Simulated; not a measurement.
## The 1T-HfS2 bilayer (AA) under a gate

How does the 1T-HfS2 bilayer (AA) take up charge from its gate?

Program: an electronic-structure code. Level of theory: plane-wave DFT, PBE-D3(BJ), built-in PAW (set soft_1); PAW set soft_1, in the first sound run; inputs show where later runs differ. Results are calculated unless marked as measured.

### Step 1. The structure

The cell holds 6 atoms: 4 S and 2 Hf. Cell: a = 3.640 Å, b = 3.640 Å, c = 49.824 Å, α = 90.0°, β = 90.0°, γ = 120.0°. Regions: layer 1: 1T-HfS2, 3 atoms (2 S and 1 Hf); layer 2: 1T-HfS2, 3 atoms (2 S and 1 Hf). Vacuum lies along c.

### Step 2. Relaxing the slab

The starting cell is a guess, so the in-plane lattice and the atoms are relaxed first, with the slab cut off from its images along the normal.

The input, input.yaml:

```yaml
crystal:
  lattice:
    - [3.64, 0.0, 0.0]
    - [-1.82, 3.1523324698, 0.0]
    - [0.0, 0.0, 49.824318383]
  atoms:
    - { symbol: S, position: [0.6666666667, 0.3333333333, 0.4054245127] }
    - { symbol: Hf, position: [0.0, 0.0, 0.437659366] }
    - { symbol: S, position: [0.3333333333, 0.6666666667, 0.4698942194] }
    - { symbol: S, position: [0.6666666667, 0.3333333333, 0.5301057806] }
    - { symbol: Hf, position: [0.0, 0.0, 0.562340634] }
    - { symbol: S, position: [0.3333333333, 0.6666666667, 0.5945754873] }
  periodic: [true, true, false]
kpoints:
  mp_grid: { grid: [12, 12, 1] }
hamiltonian:
  xc: pbe
  dispersion: d3bj
  pseudopotentials: { kind: paw, paw: { folder: soft_1 } }
scf:
  occupations: { method: fermi_dirac, width: 0.05 }
  convergence: { dr2_threshold: 1.0e-09 }
relax:
  f_tol: 0.004
  max_steps: 90
  cell: {}
output:
  write_potential: true
  write_density: true
  volumetric_format: npy
```

The run is started by

```bash
> dft run input.yaml --threads 4 --pin off --max-ram 16384MiB --backend cpu --events-out ev --progress --plain --runs-dir out
```

The runs that follow: gated layer, added electrons 0; gated layer, added electrons 1×10¹³ per cm²; gated layer, added electrons 3×10¹³ per cm²; gated layer, added electrons 6×10¹³ per cm²; gated layer, added electrons 10×10¹³ per cm²; gated layer, added electrons -1×10¹³ per cm²; gated layer, added electrons -3×10¹³ per cm²; gated layer, added electrons -6×10¹³ per cm²; gated layer, added electrons -10×10¹³ per cm²; the series together; the same run with other settings; varying the input. Settings of the main run: cutoff 420 eV, 48×48×1 k-mesh, Fermi-Dirac occupations, smearing width 0.02585 eV, 2 layers, stack 1T-HfS2 bilayer (AA), gates one, above, added electrons 0, PAW set soft 1, distance from the layer to a gate 5 Å.

Before running: what should come out for the gap with uncharged gates and gate voltage at 10×10¹³ holes per cm²?

Putting 10×10¹³ holes per cm² on the layer takes -8.29 V on the gate; how far the Fermi level moves against the bands is taken for single layers without spin and with an even electron count alone. Between the first holes and the first electrons the voltage runs over 2.65 V: the drop across the plates for that charge, plus the way of the Fermi level through the region of the 1.13 eV gap. The zero of the voltage lies where the smearing puts the uncharged Fermi level. Few carriers sample few k-points, so the slopes at the lowest densities depend on the mesh and on the temperature.

* gap with uncharged gates: 1.13 eV
* gate voltage at 10×10¹³ holes per cm²: -8.29 V
* gate voltage at 10×10¹³ electrons per cm²: +7.92 V
* total capacitance near 8×10¹³ holes per cm²: 2.09 µF/cm²

The gates are charged sheets behind model barriers, not atoms. Spin-orbit coupling is left out, which matters for the bands of elements this heavy.

Measured cost of this study's runs, whether or not they are used above (PBE-D3(BJ), HfS2, 6 atoms), all on 4 threads of Arm Neoverse V1, shared host:

| run | charge | k-mesh | cutoff | wall time |
| --- | --- | --- | --- | --- |
| cell relaxation | 0 | 12×12×1 | 420 eV | 76 s |
| SCF, bands and DOS | 0 | 48×48×1 | 420 eV | 5.2 min |
| SCF and bands | -0.011297 | 48×48×1 | 420 eV | 5.3 min |
| SCF and bands | -0.033892 | 48×48×1 | 420 eV | 4.7 min |
| SCF and bands | -0.067783 | 48×48×1 | 420 eV | 4.8 min |
| SCF and bands | -0.112972 | 48×48×1 | 420 eV | 4.9 min |
| SCF and bands | +0.011297 | 48×48×1 | 420 eV | 5 min |
| SCF and bands | +0.033892 | 48×48×1 | 420 eV | 4.9 min |
| SCF, bands and DOS | +0.067783 | 48×48×1 | 420 eV | 5.1 min |
| SCF, bands and DOS | +0.112972 | 48×48×1 | 420 eV | 5.5 min |
| SCF and bands (altered settings) | -0.011297 | 48×48×1 | 800 eV | 13 min |
| SCF and bands (altered settings) | -0.011297 | 48×48×1 | 420 eV | 26 min |

[Logs are printed without paths, hosts, clocks, repeated set-up lines and the standing remarks that a program may print on its own settings, such as how far it seeks lower states.]

[Hosts, paths, dates, database ids (printed as entryN), source tags and the programs' standing remarks are cut or masked in the printed files.]

[Maps of the electrostatic potential energy from the program leave out the sawtooth potential of an applied field or a dipole correction, so their vacuum need not be flat; planar profiles and work functions include it.]
